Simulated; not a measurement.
Records of electronic-structure calculations.

**A hypothetical structure for LaYbP2**

The structure is trigonal, space group R-3m (No. 166). The conventional cell has a = 4.087 Å, b = 4.087 Å, c = 19.825 Å, α = 90.00°, β = 90.00°, γ = 120.00°. Nearest to Yb lie 6 P at 2.82 Å. La has 6 P at 2.95 Å nearest. P has 3 Yb at 2.82 Å and 3 La at 2.95 Å nearest. Farther neighbours are not listed.

```yaml
method: DFT, PBEsol, plane-wave PAW, default files, scalar-relativistic, ferromagnetic start, cell and ions relaxed at zero pressure
program: unnamed code
settings: cutoff 420 eV, 7×7×7 k-mesh, Fermi-Dirac occupations, smearing width 0.05 eV, collinear spin, starting moments 1 0 0 0 μB
cost: 1 run, 23 s in all on 4 threads of AMD EPYC 9R14 (Zen 4), shared host (the runs of this entry)
notes: The run is spin-polarised, with a total moment of 0.29 μB a cell (absolute 0.29). The program’s warnings: given moment on shells. The f shell may be open and has no Hubbard U, so its place in energy and the volume are uncertain. Spin-orbit coupling is left out, which can matter for elements this heavy.
space_group_relaxed: R-3m
conventional_cell: a = 4.087, b = 4.087, c = 19.825 Å; α = 90.0°, β = 90.0°, γ = 120.0°
volume_per_atom: 23.90 Å³ (guess 27.62)
total_moment: 0.29 μB in the cell of 4 atoms
```

LaYbP2 relaxes to R-3m with a = 4.087, b = 4.087 and c = 19.825 Å. The guessed volume was 16 % too large.

[Logs are printed without paths, hosts, clocks, repeated set-up lines and the standing remarks that a program may print on its own settings, such as how far it seeks lower states.]

[Hosts, paths, dates, database ids (printed as entryN), source tags and the programs' standing remarks are cut or masked in the printed files.]
